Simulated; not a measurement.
# λ, α²F and ρ(T) of HfInNi in the AlB2 type

How good a conductor is HfInNi in the AlB2 type when only phonons scatter, and how much computing does the answer need?

Main program and level: unnamed code; DFT LDA, scalar-relativistic, plane waves, PAW; PAW set soft_1.

Most raw output is cut from this account.

The structure was built from a prototype and need not be the compound's stable phase.

**1. Starting point**

It takes space group P-6m2 (No. 187, hexagonal). Conventional cell: a = 4.029 Å, b = 4.029 Å, c = 4.230 Å, α = 90.00°, β = 90.00°, γ = 120.00°. Nearest to Hf lie 6 In at 3.14 Å and 6 Ni at 3.14 Å. Nearest to In lie 3 Ni at 2.33 Å and 6 Hf at 3.14 Å. Nearest to Ni lie 3 In at 2.33 Å and 6 Hf at 3.14 Å. Farther neighbours are not listed.

Coordinates:

```cif
data_structure
_symmetry_space_group_name_H-M 'P 1'
_symmetry_Int_Tables_number 1
_cell_length_a 4.0285
_cell_length_b 4.0285
_cell_length_c 4.2299
_cell_angle_alpha 90.000
_cell_angle_beta 90.000
_cell_angle_gamma 120.000
_cell_volume 59.45
loop_
_atom_site_label
_atom_site_type_symbol
_atom_site_fract_x
_atom_site_fract_y
_atom_site_fract_z
_atom_site_occupancy
Hf1 Hf 0.00000 0.00000 0.00000 1
In2 In 0.33333 0.66667 0.50000 1
Ni3 Ni 0.66667 0.33333 0.50000 1
```

**2. Relaxing cell and atoms**

The structure is brought to rest under this functional.

File input.yaml:

```yaml
crystal:
  lattice:
    - [4.02852, 0.0, 0.0]
    - [-2.01426, 3.4888, 0.0]
    - [0.0, 0.0, 4.22994]
  atoms:
    - { symbol: Hf, position: [0.0, 0.0, 0.0] }
    - { symbol: In, position: [0.33333333, 0.66666667, 0.5] }
    - { symbol: Ni, position: [0.66666667, 0.33333333, 0.5] }
kpoints:
  mp_grid: { grid: [9, 9, 8] }
hamiltonian:
  xc: lda
  pseudopotentials: { kind: paw, paw: { folder: soft_1 }, xc_functional: pbe }
scf:
  occupations: { method: gaussian, width: 0.1 }
output:
  forces: true
  stress: true
  eigenvalues: true
relax:
  adjacent_minimum: "off"
  f_tol: 0.005
  max_steps: 80
  cell: { stress_tol: 0.05 }
```

On the command line:

```console
$ dft run input.yaml --threads 4 --pin off --max-ram 12288MiB --backend cpu --events-out ev --progress --plain --runs-dir out
```

The job ended after 58 s (4 threads of Arm Neoverse V1, shared host; peak memory 0.51 GiB; 3.7 min of CPU time).

This run has no spin polarisation, although Ni can carry a moment.

The steps of the relaxation:

```
step  energy less that of the first step (eV)  largest force component (eV/Å)  pressure (GPa)  volume (Å³)
   1                                   0.0000                          0.0000           -6.15        59.45
   2                                  -0.3272                          0.0000           -3.23        56.77
   3                                  -0.6786                          0.0000           -3.57        55.56
   4                                  -1.0038                          0.0000           -1.35        53.44
   5                                  -1.2980                          0.0000           -0.90        52.15
   6                                  -1.5005                          0.0000            1.13        50.44
   7                                  -1.5606                          0.0000            1.50        49.47
   8                                  -1.5682                          0.0000           -0.58        50.34
   9                                  -1.5687                          0.0000           -0.01        50.17
 10*                                  -1.5711                          0.0000            0.13        50.17
  11                                  -1.5712                          0.0000            0.00        50.20
 12*                                  -1.5712                          0.0000            0.00        50.20
```

Relaxation steps marked * repeat the geometry before them on a plane-wave basis chosen anew for their cell, so energy and pressure can jump there.

The run keeps the 12 symmetry operations that it works with, so distortions that break them were not tested.

| cell as run | before | after | change |
| --- | --- | --- | --- |
| a (Å) | 4.029 | 4.359 | +8.2 % |
| b (Å) | 4.029 | 4.359 | +8.2 % |
| c (Å) | 4.230 | 3.050 | -27.9 % |
| volume (Å³/atom) | 19.82 | 16.73 | -15.6 % |

The relaxed structure:

```cif
data_structure
_symmetry_space_group_name_H-M 'P 1'
_symmetry_Int_Tables_number 1
_cell_length_a 4.3594
_cell_length_b 4.3594
_cell_length_c 3.0500
_cell_angle_alpha 90.000
_cell_angle_beta 90.000
_cell_angle_gamma 120.000
_cell_volume 50.20
loop_
_atom_site_label
_atom_site_type_symbol
_atom_site_fract_x
_atom_site_fract_y
_atom_site_fract_z
_atom_site_occupancy
Hf1 Hf 0.00000 0.00000 0.00000 1
In2 In 0.33333 0.66667 0.50000 1
Ni3 Ni 0.66667 0.33333 0.50000 1
```

Numbers from this step:

| Property | Result |
| --- | --- |
| pressure | 0.004661 GPa |
| volume per atom | 16.73 Å³/atom |
| metallic on mesh | yes |
| gap on the k-mesh | 0 eV |

The largest force is now zero by symmetry and the largest stress component 0.0069 GPa.

**3. Relaxation**

The cell moved far, so the relaxation is started again from the new cell to confirm it.

input.yaml, the sections that differ from step 2:

```yaml
crystal:
  lattice:
    - [4.3594114287, 0.0, 0.0]
    - [-2.1797057144, 3.7753610428, 0.0]
    - [0.0, 0.0, 3.0499856169]
  atoms:
    - { symbol: Hf, position: [0.0, 0.0, 0.0] }
    - { symbol: In, position: [0.3333333333, 0.6666666667, 0.5] }
    - { symbol: Ni, position: [0.6666666667, 0.3333333333, 0.5] }
kpoints:
  mp_grid: { grid: [9, 9, 10] }
# hamiltonian, scf, output, relax: as in step 2
```

It took 29 s on 4 threads; peak memory 0.5 GiB.

Relaxation path:

```
step  energy less that of the first step (eV)  largest force component (eV/Å)  pressure (GPa)  volume (Å³)
   1                                   0.0000                          0.0000           -0.15        50.20
   2                                  -0.0036                          0.0000            1.08        49.59
   3                                  -0.0035                          0.0000           -0.89        50.22
   4                                  -0.0047                          0.0000           -0.03        49.97
   5                                  -0.0047                          0.0000            0.00        49.96
   6                                  -0.0047                          0.0000            0.00        49.96
```

The log counts 1 steps on a newly chosen plane-wave basis, not all of them marked here; energy and pressure can jump at such steps.

```
conventional cell, symmetrised  before  after  change
                         a (Å)   4.359  4.383  +0.5 %
                         b (Å)   4.359  4.383  +0.5 %
                         c (Å)   3.050  3.003  -1.5 %
              volume (Å³/atom)   16.73  16.65  -0.5 %
```

Final coordinates:

```xyz
3
Lattice="4.3826 0.0000 0.0000 -2.1913 3.7955 0.0000 0.0000 0.0000 3.0032" Properties=species:S:1:pos:R:3 pbc="T T T"
Hf    0.0000    0.0000    0.0000
In    0.0000    2.5303    1.5016
Ni    2.1913    1.2652    1.5016
```

This step gave:

- pressure: -2.74e-4 GPa
- volume per atom: 16.65 Å³/atom

The largest force is now zero by symmetry and the largest stress component 0.0038 GPa.

**4. Relaxing tightly for phonons**

No force is left; the cell is relaxed once more with another smearing and tight thresholds.

input.yaml, the sections that differ from step 3:

```yaml
crystal:
  lattice:
    - [4.3826102531, 0.0, 0.0]
    - [-2.1913051266, 3.795451814, 0.0]
    - [0.0, 0.0, 3.0031945645]
  atoms:
    - { symbol: Hf, position: [0.0, 0.0, 0.0] }
    - { symbol: In, position: [0.3333333333, 0.6666666667, 0.5] }
    - { symbol: Ni, position: [0.6666666667, 0.3333333333, 0.5] }
scf:
  occupations: { method: methfessel_paxton, width: 0.2 }
relax:
  adjacent_minimum: "off"
  f_tol: 0.001
  max_steps: 60
  cell: { stress_tol: 0.01 }
# kpoints, hamiltonian, output: as in step 3
```

Wall time 22 s (4 threads); peak memory 0.5 GiB.

Little changed from the start: no atom moved by 0.005 Å and no cell edge by 0.1 %.

Numbers from this step:

```yaml
pressure: 2.49e-6 GPa
```

The largest force is now zero by symmetry and the largest stress component 2.0e-5 GPa, small enough for phonons.

**5. Lattice stability: q 2×2×2, k 4×4×6**

Before any scattering is computed, the phonons show whether the structure is a minimum.

File input.yaml:

```yaml
crystal:
  lattice:
    - [4.381765415, 0.0, 0.0]
    - [-2.1908827075, 3.7947201628, 0.0]
    - [0.0, 0.0, 3.0041231213]
  atoms:
    - { symbol: Hf, position: [0.0, 0.0, 0.0] }
    - { symbol: In, position: [0.3333333333, 0.6666666667, 0.5] }
    - { symbol: Ni, position: [0.6666666667, 0.3333333333, 0.5] }
kpoints:
  mp_grid: { grid: [4, 4, 6] }
hamiltonian:
  xc: lda
  pseudopotentials: { kind: paw, paw: { folder: soft_1 }, xc_functional: pbe }
scf:
  occupations: { method: methfessel_paxton, width: 0.2 }
output:
  eigenvalues: true
phonons:
  method: dfpt
  qmesh: [2, 2, 2]
  temperatures: { t_max: 1000, t_step: 50 }
  qpath:
    path:
      - [[0.0, 0.0, 0.0], [0.5, 0.0, 0.0], [0.33333333, 0.33333333, 0.0], [0.0, 0.0, 0.0], [0.0, 0.0, 0.5], [0.5, 0.0, 0.5], [0.33333333, 0.33333333, 0.5], [0.0, 0.0, 0.5]]
      - [[0.5, 0.0, 0.5], [0.5, 0.0, 0.0]]
      - [[0.33333333, 0.33333333, 0.5], [0.33333333, 0.33333333, 0.0]]
    npoints: 10
```

The job ended after 52 s (4 threads; peak memory 0.56 GiB).

Numbers from this step:

| Item | Value |
| --- | --- |
| share of imaginary modes in the plain interpolation between solved wavevectors | 0.0411 |
| highest frequency, solved or plainly interpolated | 242.1 cm⁻¹ |

Solved on the 2×2×2 mesh alone; all other wavevectors are interpolated. The phonon branches at the labelled points (cm⁻¹):

```
    point  branch 1  branch 2  branch 3  branch 4  branch 5  branch 6  branch 7  branch 8  branch 9
        Γ         0         0         0        78       130       146       146       237       237
  halfway        31        47        68        74       122       139       140       225       240
        M        30        51        77        78       108       140       164       203       242
  halfway        38        51        80        84       105       122       175       204       240
        K        47        50        84        97       100       102       184       202       238
  halfway        33        53        66        82       119       129       148       223       240
        Γ         0         0         0        78       130       146       146       237       237
  halfway       -29        43        43       103       131       131       149       233       233
        A       -88        88        88        95        95       146       166       230       230
  halfway       -64        75        87        96       115       142       162       226       231
        L       -24        62        87        97       107       137       191       209       232
  halfway       -17        61        63        84       136       143       187       200       236
        H         7        40        65        82       136       175       175       189       239
  halfway       -57        73        84        86       131       140       159       223       233
        A       -88        88        88        95        95       146       166       230       230
jump to L       -24        62        87        97       107       137       191       209       232
  halfway        31        51        62       107       121       126       175       206       237
        M        30        51        77        78       108       140       164       203       242
jump to H         7        40        65        82       136       175       175       189       239
  halfway        34        52        65        80       124       147       186       190       238
        K        47        50        84        97       100       102       184       202       238
```

Lowest modes at the softest wavevector of the mesh. The modes at q = (0.000, 0.000, 0.500) (shares of kinetic energy by element, %) (negative means imaginary):

| mode | frequency (cm⁻¹) | Hf % | In % | Ni % |
| --- | --- | --- | --- | --- |
| 1 | -87.7 | 0 | 8 | 92 |
| 2 | 87.5 | 100 | 0 | 0 |
| 3 | 87.5 | 100 | 0 | 0 |
| 4 | 94.7 | 0 | 54 | 46 |
| 5 | 94.7 | 0 | 54 | 46 |
| 6 | 146.0 | 0 | 92 | 8 |

Displacements in mode 1 (-87.7 cm⁻¹), the largest set to 1, in the home cell:
```
Hf1  0.00  0.00  0.00
In2  0.00  0.00 -0.21
Ni3  0.00  0.00  1.00
```

Displacements in mode 6 (146.0 cm⁻¹), the largest set to 1, in the home cell:
```
Hf1 0.00 0.00 0.00
In2 0.00 0.00 1.00
Ni3 0.00 0.00 0.41
```

Among the solved wavevectors the lowest mode, translations apart, is -87.7 cm⁻¹, imaginary.

**6. Phonons by linear response: q 3×3×2, k 6×6×8**

An imaginary mode on so few k-points may come from the sampling, so the phonons are repeated with another q and k mesh.

input.yaml: that of step 5 with these lines changed.

```diff
@@ -10,3 +10,3 @@
 kpoints:
-  mp_grid: { grid: [4, 4, 6] }
+  mp_grid: { grid: [6, 6, 8] }
 hamiltonian:
@@ -20,3 +20,3 @@
   method: dfpt
-  qmesh: [2, 2, 2]
+  qmesh: [3, 3, 2]
   temperatures: { t_max: 1000, t_step: 50 }
```

It took 3.5 min on 4 threads; peak memory 0.87 GiB.

Numbers from this step:

```yaml
zero_point_energy: 0.07339 eV/cell
share_of_imaginary_modes_in_the_plain_interpolation_between_solved_wavevectors: 0
highest_frequency_solved_or_plainly_interpolated: 243.7 cm⁻¹
debye_temperature_second_moment: 273 K
```

Solved on the 3×3×2 mesh alone; all other wavevectors are interpolated. The phonon branches at the labelled points (cm⁻¹):

```
    point  branch 1  branch 2  branch 3  branch 4  branch 5  branch 6  branch 7  branch 8  branch 9
        Γ         0         0         0        64       128       144       144       238       238
  halfway        30        44        58        77       120       144       150       227       241
        M        40        45        78        92       105       141       166       212       244
  halfway        46        50        78        94       103       123       180       209       242
        K        53        54        81       100       102       103       192       203       241
  halfway        34        49        58        84       117       137       158       224       241
        Γ         0         0         0        64       128       144       144       238       238
  halfway        51        55        55       109       134       134       152       234       234
        A        38       100       100       105       105       162       164       231       231
  halfway        41        84       100       103       123       159       175       229       232
        L        31        76       101       105       116       182       195       212       235
  halfway        33        74        82       110       146       182       190       208       238
        H        33        73        73       113       175       176       182       201       240
  halfway        41        80        93       104       137       157       177       227       234
        A        38       100       100       105       105       162       164       231       231
jump to L        31        76       101       105       116       182       195       212       235
  halfway        37        65        71       109       131       151       179       212       239
        M        40        45        78        92       105       141       166       212       244
jump to H        33        73        73       113       175       176       182       201       240
  halfway        43        70        74        84       148       155       192       197       240
        K        53        54        81       100       102       103       192       203       241
```

Lowest modes at the softest wavevector of the mesh. Modes at q = (-0.333, -0.333, 0.500), with each element's share of the kinetic energy:

```
mode  frequency (cm⁻¹)  Hf %  In %  Ni %
   1              33.0     3     0    97
   2              73.1    30    44    27
   3              73.2    73    27     0
   4             113.3    97     0     3
   5             175.3     0   100     0
   6             176.4    69    11    21
```

Displacements in mode 1 (33.0 cm⁻¹), the largest set to 1, in the home cell (x, y, z of the real part, then of the imaginary part):
```
Hf1  0.06  0.03  0.00 -0.03  0.06  0.00
In2  0.00  0.00  0.00  0.00  0.00  0.00
Ni3  0.00  0.00  1.00  0.00  0.00  0.00
```

Displacements in mode 3 (73.2 cm⁻¹), the largest set to 1, in the home cell (x, y, z of the real part, then of the imaginary part):
```
Hf1 0.00 0.93 0.00 0.93 0.00 0.00
In2 0.00 0.00 1.00 0.00 0.00 0.00
Ni3 0.00 0.00 0.00 0.00 0.00 0.00
```

Among the solved wavevectors the lowest mode, translations apart, is 33 cm⁻¹, so these are real on this k mesh.

**7. Coupling and resistivity: q 3×3×2, k 6×6×8, scattering 8×8×12**

Phonons, couplings and the Boltzmann equation in one run.

input.yaml: that of step 6 with these lines changed.

```diff
@@ -28 +28,5 @@
     npoints: 10
+  electrical_resistivity:
+    mesh: [8, 8, 12]
+    temperatures: [20.0, 50.0, 77.0, 100.0, 150.0, 200.0, 300.0, 400.0, 600.0, 800.0]
+  superconductivity: { mesh: [8, 8, 12] }
```

Elapsed: 5 min, on 4 threads; peak memory 0.88 GiB.

This step gave:

- resistivity at 300 K: 92.76 μΩ cm, mean of the axes
- coupling constant λ: 1.133
- density of states at the Fermi level: 1.065 states/eV a spin and cell
- log mean phonon energy ħω_log: 6.773 meV
- transport coupling constant λ_tr: 1.027, 1.027, 1.334 (xx, yy, zz)
- Drude plasma energy: 3.162, 3.162, 6.243 eV (xx, yy, zz)
- resistivity times mean free path: 20.78, 20.78, 5.822 × 10⁻¹⁶ Ω m² (xx, yy, zz)
- second-moment phonon energy ħω₂: 9.458 meV

The Eliashberg function α²F has structure finer than the step of the table below, so its rows give means over 1 meV, whole bins alone (the curve runs from 0.118 to 30.1 meV). Peaks (meV: height): α²F 5.1: 1.60; α²F tr 5.1: 1.57.

Table of Eliashberg function α²F by phonon energy; means over each step:

```
phonon energy (meV)      α²F   α²F tr
                  1   4.2e-5   1.0e-5
                  2   7.2e-4   2.8e-4
                  3  0.00511  0.00299
                  4    0.322    0.201
                  5     1.13     1.14
                  6    0.395    0.499
                  7    0.154    0.177
                  8    0.167    0.178
                  9    0.221    0.242
                 10    0.151    0.149
                 11    0.130    0.123
                 12    0.140    0.146
                 13    0.170    0.173
                 14    0.130    0.138
                 15   0.0824   0.0890
                 16    0.129    0.142
                 17    0.158    0.173
                 18    0.134    0.139
                 19    0.103    0.109
                 20    0.114    0.131
                 21    0.134    0.145
                 22    0.136   0.0945
                 23   0.0415   0.0289
                 24   7.9e-4   5.3e-4
                 25  0.00922  0.00941
                 26   0.0587   0.0570
                 27   0.0653   0.0653
                 28   0.0499   0.0532
                 29   0.0799   0.0733
```

Resistivity, by row:

```
T (K)  ρ_xx (μΩ cm)   ρ_yy    ρ_zz  ρ by Ziman's lowest order, mean  ρ by relaxation times, mean  within 2 % of the coarser mesh
   20         2.201  2.201  0.6463                            2.305                        1.731                              no
   50         14.53  14.53   4.324                            12.38                        11.25                              no
   77         26.57  26.57   8.127                            22.14                        20.58                              no
  100         36.76  36.76   11.38                            30.43                        28.47                              no
  150         58.36  58.36   18.26                            48.09                        45.23                              no
  200         79.33  79.33   24.94                            65.25                         61.5                              no
  300         120.1  120.1   38.01                            98.75                        93.24                              no
  400         160.2  160.2   51.07                            131.9                        124.5                              no
  600         239.2  239.2   77.91                            198.4                        186.5                              no
  800         316.2  316.2   106.2                            264.3                        247.7                              no
```

Some states were left unconverged by the eigensolver. By its own test the run is not converged in the mesh. λ = 1.13 and 92.8 μΩ cm at 300 K. The run's own test puts 43 % between its two finest meshes on the component of the resistivity at 300 K that moves most, so it is not converged. By the run's own test λ moves by 60 % between its two finest scattering meshes.

[end of part 1 of 2]

[Logs are printed without paths, hosts, clocks, repeated set-up lines and the standing remarks that a program may print on its own settings, such as how far it seeks lower states.]

[Hosts, paths, dates, database ids (printed as entryN), source tags and the programs' standing remarks are cut or masked in the printed files.]
